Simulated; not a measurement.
**What TaO2 monolayer (1T) distorts into**

Which phase does TaO2 monolayer (1T) fall into along its unstable mode, and how much energy does it gain?

Method: DFT PBE, scalar-relativistic, plane waves, PAW.

### Step 1. Starting point

The cell holds 3 atoms: 1 Ta and 2 O. Cell: a = 3.043 Å, b = 3.043 Å, c = 28.308 Å, α = 90.0°, β = 90.0°, γ = 120.0°. Vacuum lies along c.

### Step 2. Phonons on a q mesh

The cell comes from relaxations at this level that are not shown. Stability and thermal properties need the whole zone. Linear response on a 6×6×1 q mesh gives force constants as far as a supercell of that size would.

The input, input.yaml:

```yaml
crystal:
  lattice:
    - [3.0429277057, 0.0, 0.0]
    - [-1.5214638529, 2.635252695, 0.0]
    - [0.0, 0.0, 28.308]
  atoms:
    - { symbol: Ta, position: [0.0, 0.0, 0.3532570298] }
    - { symbol: O, position: [0.3333333333, 0.6666666667, 0.392836811] }
    - { symbol: O, position: [0.6666666667, 0.3333333333, 0.3136772486] }
  periodic: [true, true, false]
kpoints:
  mp_grid: { grid: [18, 18, 1] }
hamiltonian:
  xc: pbe
scf:
  occupations: { method: methfessel_paxton, width: 0.15 }
output:
  eigenvalues: true
phonons:
  method: dfpt
  qmesh: [6, 6, 1]
  temperatures: { t_max: 1000, t_step: 50 }
  qpath:
    path:
      - [0.0, 0.0, 0.0]
      - [0.5, 0.0, 0.0]
      - [0.33333333, 0.33333333, 0.0]
      - [0.0, 0.0, 0.0]
    npoints: 10
```

The run is started by

```sh
dft run input.yaml --threads 8 --pin off --max-ram 14336MiB --backend cpu --events-out ev --progress --plain --runs-dir out
```

Numbers of over 12 decimals in the logs are rounded to 6 here.

What it wrote:

```text
Warning: crystal.symmetry: narrowed to the stabiliser of the run's FFT grids — unitary ops 12 → 6. A phonons.method: dfpt run fills in the rows of the dynamical matrix that it does not solve by its symmetry operations, which is exact only for operations that map its FFT grids onto themselves: filled in by any other, the frequencies could depend on the order in which like atoms are typed, or, by more than the grids' own error, on where the crystal sits among the grids' points. Excluded: 6 operations. The run can therefore solve more perturbations, solve them on more k-points, or both, and cost more. [rest of the remark cut]
Engine: dft, aarch64-unknown-linux-gnu
Pseudopotentials: kind: paw
Pseudopotential: Ta, paw, valence charge 13, recommended cutoff 420 eV (normal), Ta.paw
Pseudopotential: O, paw, valence charge 6, recommended cutoff 420 eV (normal), O.paw
Functional definition: PBE
  parameter kappa = 0.804
  parameter beta = 0.066725
  exchange = pbe_x(kappa = kappa, mu = beta*pi^2/3)
  correlation = pbe_c(beta = beta)
Crystal: 3 atoms, lattice volume = 226.999 Å³
Basis set: ecut = 420 eV, 4403 PW (Γ), exchange–correlation on 48×48×384 points (8 copies of the dense FFT grid, shifted against one another)
Bands: 17, of which v1, the nominal top of the filled ones, is band 13 counted from 1 (12 counted from 0)
Symmetry: 12 space group operations
k-points: 37 of 324 (irreducible under 6 space group operations, time reversal used)
Non-local potential: Ta, projectors of the file, l = 0: 3, l = 1: 2, l = 2: 2, l = 3: 1
Non-local potential: O, projectors of the file, l = 0: 2, l = 1: 2, l = 2: 1
PAW form: soft (Blöchl's): semilocal exchange-correlation on the pseudo side does not see the compensation charge
PAW one-centre angular grid: Ta, 590 points (default); XC on 64 Gauss nodes
PAW one-centre angular grid: O, 110 points (default); XC on 64 Gauss nodes
Initial density: superposition of atomic densities (neutral atoms: chi_scale 0, normalization atom), corrected by the library's trained network
Initial wavefunctions: pseudopotential atomic-orbital guess
Functional: x = pbe(κ = 0.804, μ = 0.219515), c = pbe(β = 0.066725)
SCF iter   1: F=—  HF=-11069.082388 eV  |F-HF|=—  |Δ(HF+E_count)|=         —  Δρ=2.91e-3  dr2=1.33e-2  ethr=1.77e-3  ⟨swp⟩=11.6  Hψ=5380  notcnv=0
preconditioner: auto → LDOS  [metal: Δε(μ)=0.052 eV  Ē_g=11.991 eV  σ=0.150 eV  W_gap=0.28  n_scr=16 (ndim 8)  ℏωp=10.2 eV  f_vac=0.815  D(μ)=2.52/eV (n_scr^D=12)  β→1.0]
SCF iter   2: F=—  HF=-11069.083607 eV  |F-HF|=—  |Δ(HF+E_count)|=   1.22e-3  S|Δr|=    0.00e0  Δρ=1.24e-3  dr2=2.06e-3  ethr=5.34e-5  ⟨swp⟩=3.4  Hψ=1752  notcnv=0
SCF iter   3: F=—  HF=-11069.083251 eV  |F-HF|=—  |Δ(HF+E_count)|=   3.56e-4  S|Δr|=    0.00e0  Δρ=3.49e-4  dr2=2.71e-4  ethr=8.24e-6  ⟨swp⟩=3.2  Hψ=1253  notcnv=0
SCF iter   4: F=—  HF=-11069.083277 eV  |F-HF|=—  |Δ(HF+E_count)|=   2.65e-5  S|Δr|=    0.00e0  Δρ=1.02e-4  dr2=2.82e-5  ethr=1.08e-6  ⟨swp⟩=3.2  Hψ=1248  notcnv=0
SCF iter   5: F=—  HF=-11069.083281 eV  |F-HF|=—  |Δ(HF+E_count)|=   3.82e-6  S|Δr|=    0.00e0  Δρ=2.32e-5  dr2=1.15e-6  ethr=1.13e-7  ⟨swp⟩=3.3  Hψ=1255  notcnv=0
SCF iter   6: F=—  HF=-11069.083375 eV  |F-HF|=—  |Δ(HF+E_count)|=   9.41e-5  S|Δr|=    0.00e0  Δρ=3.88e-6  dr2=3.64e-8  ethr=4.58e-9  ⟨swp⟩=3.6  Hψ=1438  notcnv=0
SCF iter   7: F=—  HF=-11069.083375 eV  |F-HF|=—  |Δ(HF+E_count)|=   1.99e-7  S|Δr|=    0.00e0  Δρ=5.11e-7  dr2=4.42e-10  ethr=1.45e-10  ⟨swp⟩=3.7  Hψ=1459  notcnv=0
SCF iter   8: F=—  HF=-11069.083375 eV  |F-HF|=—  |Δ(HF+E_count)|=   1.72e-8  S|Δr|=    0.00e0  Δρ=9.33e-8  dr2=1.38e-11  ethr=1.77e-12  ⟨swp⟩=3.9  Hψ=1602  notcnv=0
SCF iter   9: F=-11069.083375 eV  HF=-11069.083375 eV  |F-HF|=2.36e-11  |Δ(HF+E_count)|=  5.15e-10  S|Δr|=    0.00e0  Δρ=1.77e-8  dr2=8.34e-13  ethr=1.00e-12  ⟨swp⟩=15.8  Hψ=5301  notcnv=0
SCF 1 converged in 9 iterations: F = -11069.083375 eV  dr2 = 8.34e-13
  greatest PAW one-centre occupation: 0.999 electrons in one spin orbital (limit 2), on the Ta atom at site 0 (counted from 0), in its partial waves of l = 0
phonons: the bands overlap, so this run is a metal and interpolates without the dipole-dipole term. If the crystal is really an insulator or semiconductor, its LO-TO splitting is missing
NSCF: frozen V_eff on 37 k-points
WARN: eigensolver did not converge (k=0): 1 band(s) unlocked after 2 eigensolves, warm-restarted (20 sweeps on the last) at ethr=1.13e-12 eV (storage-precision floor; scheduled 1.00e-12 eV) (lowest unlocked band 16, counted from 0; max residual 1.64e-3 eV among the unlocked bands, 1.64e-3 eV over every band; other slots of this pass that fall short are told together in one closing line; warning suppressed until the next SCF loop or pass starts)
WARN: eigensolver did not converge in 4 slots of this pass, the one above among them; of largest residual over every band (k=0): 1 band(s) unlocked (lowest unlocked band 16, counted from 0; max residual 1.64e-3 eV among the unlocked bands, 1.64e-3 eV over every band); of lowest unlocked band (k=0): band 16
NSCF: frozen V_eff on 91 k-points
DFPT response loops at q = (0, 0, 0) (fractional): preconditioner auto → none (partly filled bands, converged f_vac=0.814); β = 0.50; Broyden in place of MSR1
NSCF: frozen V_eff on 342 k-points
DFPT response loops at q = (0, 0.166667, 0) (fractional): mixed as the last ones told, above
NSCF: frozen V_eff on 342 k-points
DFPT response loops at q = (0, 0.333333, 0) (fractional): mixed as the last ones told, above
NSCF: frozen V_eff on 182 k-points
DFPT response loops at q = (0, -0.5, 0) (fractional): mixed as the last ones told, above
NSCF: frozen V_eff on 648 k-points
DFPT response loops at q = (0.166667, 0.166667, 0) (fractional): mixed as the last ones told, above
NSCF: frozen V_eff on 648 k-points
DFPT response loops at q = (0.166667, 0.333333, 0) (fractional): mixed as the last ones told, above
NSCF: frozen V_eff on 342 k-points
DFPT response loops at q = (0.333333, 0.333333, 0) (fractional): mixed as the last ones told, above
SCF converged after 9 iterations
Stability not checked: this state was not tested for a lower state beside it, because cold or Methfessel-Paxton smearing, or corrected tetrahedra, fill the levels in a way that the test cannot read (fill_not_monotonic; see scf.lower_state_search)
Free energy (F): -11069.083375 eV
Harris-Foulkes:  -11069.083375 eV  (|F-HF|=2.36e-11)
Internal energy: -11069.080782 eV  (E = F + TS)
E sigma→0 (E₀):  -11069.082727 eV
Entropy (-TS):   -0.002593 eV (-0.864 meV/atom)
Fermi energy:    -5.067218 eV
--- Per-component energies (eV) ---
  E_band       = -638.561356
  E_kinetic    = 714.748392
  E_local      = -43806.004761  (includes V_loc(G=0)·N_el)
  E_nonlocal   = 109.718890
  E_hartree    = 21459.113012
  E_xc         = -365.368561
  E_vxc        = -391.412614  (∫ρ·V_xc dr)
  E_paw        = -8712.350311  (= ΣΔE_a)
  E_vpaw       = -183.842309  (= ΣTr[D̂ρ^β])
  E_aug_tail   = 0.005102  (compensation charges beyond the density's cutoff)
  E_ewald      = 19531.057455
  E_smearing   = -0.002593  (= −TS)
  E_closure    = 0.000000  (closes the sum)
  Σ components = -11069.083375   (vs F -11069.083375, Δ=0.00e0)
--- Band table (eV; the first three rows and the last of 37) ---
  k-point 0: bands = [... 9 lower, -9.6291, -9.1417, -9.1417, -4.9293, -4.9293, -3.4390, -2.3279, -0.4677]
  k-point 1: bands = [... 9 lower, -9.5638, -9.3147, -9.2039, -4.9448, -4.8388, -3.4278, -2.1924, -0.5541]
  k-point 2: bands = [... 9 lower, -9.7939, -9.3772, -9.3641, -5.0048, -4.5921, -3.4012, -1.8225, -0.7561]
  k-point 36: bands = [... 9 lower, -10.4890, -10.4890, -9.8678, -4.1450, -3.6116, -3.6116, 0.6087, 0.6087]
--- Phonons (Γ-DFPT): 6 representative perturbations + reference (Σ response iterations 31) ---
  ASR residual: 5.274e-5 → 0.000e0 eV/Å²; symmetrization residual: 7.160e-6 eV/Å²
  The last average, over the group as it would stand without the narrowing to the FFT grids, took up to 9.899e-7 eV/Å² of the zone centre's force constants
  ASR residual per site (eV/Å²): 5.27e-5 6.34e-6 6.68e-6
  Γ frequencies (cm⁻¹): 0.00 0.00 0.00 313.19 313.19 316.36 316.36 568.31 593.73
--- Phonons (arbitrary-q DFPT): 7 irreducible q on the 6×6×1 mesh ---
  q = [0.0000, 0.0000, 0.0000] (star 1, of the zone-centre solve; hermiticity 4.06e-7, symmetrization 3.87e-11, taken by the last average 2.81e-8): 0.00 0.00 0.00 313.19 313.19 316.36 316.36 568.31 593.73
  q = [0.0000, 0.1667, 0.0000] (star 6, 9 solved perturbations on 171 of 324 k-point pairs; hermiticity 4.79e-7, symmetrization 1.46e-10, taken by the last average 4.08e-8): -171.76 -67.61 22.08 213.49 255.84 284.95 315.93 524.65 553.70
  q = [0.0000, 0.3333, 0.0000] (star 6, 9 solved perturbations on 171 of 324 k-point pairs; hermiticity 6.76e-7, symmetrization 1.88e-10, taken by the last average 4.88e-8): -318.70 -69.52 49.17 298.88 305.54 329.45 339.99 476.95 535.52
  q = [0.0000, -0.5000, 0.0000] (star 3, 9 solved perturbations on 91 of 324 k-point pairs; hermiticity 3.95e-7, symmetrization 1.60e-10, taken by the last average 1.47e-8): -189.61 88.85 103.43 321.56 354.95 383.55 394.81 470.89 530.26
  q = [0.1667, 0.1667, 0.0000] (star 6, 6 solved perturbations in 1485 linear systems a pass and spin channel, the states on 324 of 324 k-point pairs; hermiticity 8.16e-7, symmetrization 1.87e-10, taken by the last average 1.75e-7): -279.94 -71.94 58.39 215.35 296.33 321.76 328.83 498.24 536.44
  q = [0.1667, 0.3333, 0.0000] (star 12, 9 solved perturbations on 324 of 324 k-point pairs: no pair is spared here; hermiticity 4.51e-7, symmetrization 0.00e0, taken by the last average 1.20e-7): -161.60 -81.68 82.16 269.13 319.65 371.42 412.26 476.56 523.64
  q = [0.3333, 0.3333, 0.0000] (star 2, 6 solved perturbations in 705 linear systems a pass and spin channel, the states on 171 of 324 k-point pairs; hermiticity 7.26e-7, symmetrization 1.65e-8, taken by the last average 2.82e-8): -15.96 -15.96 91.30 303.87 350.20 407.71 407.71 498.44 498.44
  sum rule: each row above includes the acoustic sum rule's correction from the zone centre's row sums; it moved no ω² by more than (0.34 cm⁻¹)²
  mesh force constants: q→R imaginary residual 6.34e-18; ASR residual 5.274e-5 → 0.000e0 eV/Å²; symmetrization residual 5.329e-15 eV/Å²
  interpolated dispersion: 31 rows × 9 modes
  density of states and harmonic sums: on the 24×24×1 q-mesh, interpolated from the force constants of a 6×6×1 supercell (no non-analytic term)
  largest difference from the sums on the solved wave vectors: F 4.74e-2 eV, S 6.26e-5 and C_V 1.53e-5 eV/K
  zero-point energy: 0.147618 eV/cell   skipped modes (ω ≤ 0): 107, of them read as no rigid motion or as one in doubt: 104 (1.762e0 modes/cell left out, lowest -318.70 cm⁻¹)   left out of the sums: 1.96e-1 of the cell's modes: C_V's classical limit lies that fraction below 3 k_B per atom; for a crystal, a wire or a layer, F and S can be off by more, and a phonons.interpolated_qmesh denser along its periods is the remedy for the sampling
```

The job ended after 8.3 min (8 threads of Arm Neoverse V2, shared host; peak memory 2.7 GiB; 65 min of CPU time).

This step gave:

* gap on the k-mesh: 0 eV
* sum-rule residual before enforcement: 5.27e-5 eV/Å²
* lowest frequency on the path: -320.7 cm⁻¹
* point group: -3m
* highest frequency on the path or at a solved wavevector: 593.7 cm⁻¹
* area per atom: 2.673 Å²
* highest optical mode at the zone centre (no LO-TO term): 593.7 cm⁻¹
* lowest optical zone-centre mode: 313.2 cm⁻¹
* lowest mode on the q mesh (acoustic modes at Γ apart): -318.7 cm⁻¹

Frequencies (cm⁻¹) solved at each irreducible wavevector; negative means imaginary. Frequencies by wavevector, by row:

```csv
q in reciprocal lattice units,star,mode 1,mode 2,mode 3,mode 4,mode 5,mode 6,mode 7,mode 8,mode 9
0 0 0,1,0,0,0,313.2,313.2,316.4,316.4,568.3,593.7
0 0.1667 0,6,-171.8,-67.6,22.1,213.5,255.8,284.9,315.9,524.6,553.7
0 0.3333 0,6,-318.7,-69.5,49.2,298.9,305.5,329.4,340,476.9,535.5
0 -0.5 0,3,-189.6,88.8,103.4,321.6,354.9,383.6,394.8,470.9,530.3
0.1667 0.1667 0,6,-279.9,-71.9,58.4,215.3,296.3,321.8,328.8,498.2,536.4
0.1667 0.3333 0,12,-161.6,-81.7,82.2,269.1,319.6,371.4,412.3,476.6,523.6
0.3333 0.3333 0,2,-16,-16,91.3,303.9,350.2,407.7,407.7,498.4,498.4
```

Interpolated from a 6×6×1 q mesh. Phonon branches along the path, in cm⁻¹:

```csv
point,branch 1,branch 2,branch 3,branch 4,branch 5,branch 6,branch 7,branch 8,branch 9
Γ,0,0,0,313,313,316,316,568,594
halfway,-294,-106,32,263,270,288,322,493,542
M,-190,89,103,322,355,384,395,471,530
halfway,-102,-69,86,298,312,390,422,476,522
K,-16,-16,91,304,350,408,408,498,498
halfway,-280,-72,58,215,296,322,329,498,536
Γ,0,0,0,313,313,316,316,568,594
```

The phonon branches as a text plot (rows in cm⁻¹):

```
    575 |*******                                           ******
    537 |     ***********************          **************
    498 |       ******               ********************
    460 |             ***************
    422 |                       ******************
    384 |               *****************  **     **
    346 |           ***********       ****************
    308 |********************************************************
    270 |   **********                                **********
    232 |   **  **                             ***  **   ****
    194 |     **                                  **
    156 |
    117 |                   ***
     79 |               ****************************
     41 | ****  ********        **   ****           *******  ***
      3 |*******                    *                      ******
    -35 |   **        **                 ****            ****
    -73 |     ****                **    *  **************  **
   -111 |         ****            ******
   -149 |     **               ***           **
   -187 |                   ***                ***       **
   -225 |       **        **
   -264 |               **                        *******
   -302 |         ******
         Γ                   M           K                      Γ
```

Symmetry leaves 7 wavevectors to solve. The lowest mode among them, the acoustic zeros apart, lies at q = (0, 0.333, 0) and is imaginary, 318.7i cm⁻¹, so the energy falls along it.

### Step 3. The mode frozen in, largest atomic shift 0 Å

The mode followed lies at q = (0, 0.333, 0) with frequency 318.7i cm⁻¹, the softest among the wavevectors solved. At small amplitude the distorted cell has space group no. 12 by a symmetry search on the positions. The undistorted cell that holds it gives the zero of energy on the same k mesh.

System of this step: TaO2 monolayer (1T). The cell holds 9 atoms: 3 Ta and 6 O. Cell: a = 3.043 Å, b = 8.051 Å, c = 28.308 Å, α = 90.0°, β = 90.0°, γ = 79.1°. It derives from TaO2. Vacuum lies along c.

The input, input.yaml:

```yaml
crystal:
  lattice:
    - [3.0429277057, 0.0, 0.0]
    - [1.5214638528, 7.9057580852, 0.0]
    - [0.0, 0.0, 28.308]
  atoms:
    - { symbol: Ta, position: [0.3333333333, 0.3333333333, 0.3532570298] }
    - { symbol: Ta, position: [0.6666666667, 0.6666666667, 0.3532570298] }
    - { symbol: Ta, position: [0.0, 0.0, 0.3532570298] }
    - { symbol: O, position: [0.8888888889, 0.2222222222, 0.392836811] }
    - { symbol: O, position: [0.2222222222, 0.5555555556, 0.392836811] }
    - { symbol: O, position: [0.5555555556, 0.8888888889, 0.392836811] }
    - { symbol: O, position: [0.4444444444, 0.1111111111, 0.3136772486] }
    - { symbol: O, position: [0.7777777778, 0.4444444444, 0.3136772486] }
    - { symbol: O, position: [0.1111111111, 0.7777777778, 0.3136772486] }
  periodic: [true, true, false]
kpoints:
  mp_grid: { grid: [12, 12, 1] }
hamiltonian:
  xc: pbe
scf:
  occupations: { method: methfessel_paxton, width: 0.15 }
output:
  forces: true
  stress: true
  eigenvalues: true
```

What it wrote:

```text
[...]
Crystal: 9 atoms, lattice volume = 680.996 Å³
Basis set: ecut = 420 eV, 13289 PW (Γ), exchange–correlation on 48×108×384 points (8 copies of the dense FFT grid, shifted against one another)
Bands: 47, of which v1, the nominal top of the filled ones, is band 38 counted from 1 (37 counted from 0)
Symmetry: 12 space group operations
[...]
k-points: 43 of 144
[...]
k-point 0: bands = [... 34 lower, -9.1416, -9.1411, -5.5353, -5.5353, -4.9290, -4.9283, -3.4386, -3.0306, ... 5 higher]
  k-point 1: bands = [... 34 lower, -9.1862, -9.1576, -5.5980, -5.4672, -4.9325, -4.9052, -3.4356, -3.2249, ... 5 higher]
  k-point 2: bands = [... 34 lower, -9.2037, -9.1447, -5.6539, -5.3955, -4.9446, -4.8378, -3.4274, -3.4274, ... 5 higher]
  k-point 42: bands = [... 34 lower, -9.5928, -9.5428, -5.5467, -5.5467, -4.4171, -4.2250, -2.8632, -2.8632, ... 5 higher]
[key lines of the parts left out:]
SCF converged after 7 iterations
Free energy (F): -33207.249055 eV
Fermi energy:    -5.066044 eV
P = ½ c Tr σ = 0.0043 N/m
```

Run time: 11 s. Hardware: 8 threads; peak memory 2.4 GiB.

This run has no spin polarisation although its electron count is odd.

This step gave:

| Quantity | Value |
| --- | --- |
| energy from the undistorted cell | 0 meV/atom |

### Step 4. The mode frozen in, largest atomic shift 0.14 Å

The atoms are moved along the unstable eigenvector, the largest shift by 0.14 Å, with the cell fixed.

The input, input.yaml:

```yaml
crystal:
  lattice:
    - [3.0429277057, 0.0, 0.0]
    - [1.5214638528, 7.9057580852, 0.0]
    - [0.0, 0.0, 28.308]
  atoms:
    - { symbol: Ta, position: [0.3288589846, 0.3422820309, 0.3532816067] }
    - { symbol: Ta, position: [0.6666666425, 0.6666667151, 0.3532570299] }
    - { symbol: Ta, position: [0.0044742107, -0.0089484214, 0.3532324536] }
    - { symbol: O, position: [0.89457076, 0.21085848, 0.3890437854] }
    - { symbol: O, position: [0.2230394366, 0.5539211267, 0.3947378459] }
    - { symbol: O, position: [0.5490564997, 0.9018870006, 0.3947288707] }
    - { symbol: O, position: [0.4387627992, 0.1224744016, 0.3174702745] }
    - { symbol: O, position: [0.7842768073, 0.4314463853, 0.3117852197] }
    - { symbol: O, position: [0.1102939626, 0.7794120748, 0.3117761829] }
  periodic: [true, true, false]
kpoints:
  mp_grid: { grid: [12, 12, 1] }
hamiltonian:
  xc: pbe
scf:
  occupations: { method: methfessel_paxton, width: 0.15 }
output:
  forces: true
  stress: true
  eigenvalues: true
  write_density: true
  write_potential: true
  elf: true
  volumetric_format: npy
```

What it wrote:

```text
[...]
k-point 0: bands = [... 34 lower, -9.0868, -9.0745, -5.7740, -5.2942, -4.8143, -4.8105, -3.6315, -3.4107, ... 5 higher]
  k-point 1: bands = [... 34 lower, -9.0851, -9.0835, -5.7789, -5.2878, -4.8152, -4.7983, -3.6558, -3.4121, ... 5 higher]
  k-point 2: bands = [... 34 lower, -9.1149, -9.0421, -5.7923, -5.2700, -4.8187, -4.7639, -3.7034, -3.4708, ... 5 higher]
  k-point 42: bands = [... 34 lower, -9.3992, -9.3592, -5.8303, -5.6756, -4.2422, -4.1644, -2.8775, -2.8199, ... 5 higher]
[key lines of the parts left out:]
SCF converged after 8 iterations
Free energy (F): -33207.374924 eV
Fermi energy:    -5.286846 eV
P = ½ c Tr σ = 0.0607 N/m
```

Run time: 17 s. Hardware: 8 threads; peak memory 2.4 GiB; 2.2 min of CPU time.

Numbers from this step:

```yaml
energy_from_the_undistorted_cell: -13.99 meV/atom
```

The energy, extrapolated to zero smearing, is -13.99 meV/atom against the undistorted cell.

### Step 5. Energy along the mode, all amplitudes (two of the runs are shown above)

An imaginary frequency means negative curvature, so the energy should fall and then rise again as anharmonic terms take over.

This step gave:

- depth at the lowest point sampled: 13.99 meV/atom
- largest atomic shift at that point: 0.14 Å

Energy from the parent against largest shift of an atom, one sign:

```csv
"largest shift of an atom, one sign (Å)",energy from the parent (meV/atom)
0.0000,0
0.0400,-4.06
0.0800,-10.7
0.1400,-14.0
0.2200,11.4
```

Displacement at unit largest shift by atom:

```csv
atom,x (Å),y (Å),z (Å),size
Ta1,0.00,0.51,0.01,0.51
Ta2,0.00,0.00,0.00,0.00
Ta3,0.00,-0.51,-0.01,0.51
O4,0.00,-0.64,-0.77,1.00
O5,0.00,-0.09,0.38,0.39
O6,0.00,0.73,0.38,0.83
O7,0.00,0.64,0.77,1.00
O8,0.00,-0.73,-0.38,0.83
O9,0.00,0.09,-0.38,0.39
```

The lowest of the steps tried is at 0.14 Å, 14.0 meV/atom below the parent; the bottom of the well need not coincide with a step.

[end of part 1 of 3]

[Logs are printed without paths, hosts, clocks, repeated set-up lines and the standing remarks that a program may print on its own settings, such as how far it seeks lower states.]

[Hosts, paths, dates, database ids (printed as entryN), source tags and the programs' standing remarks are cut or masked in the printed files.]
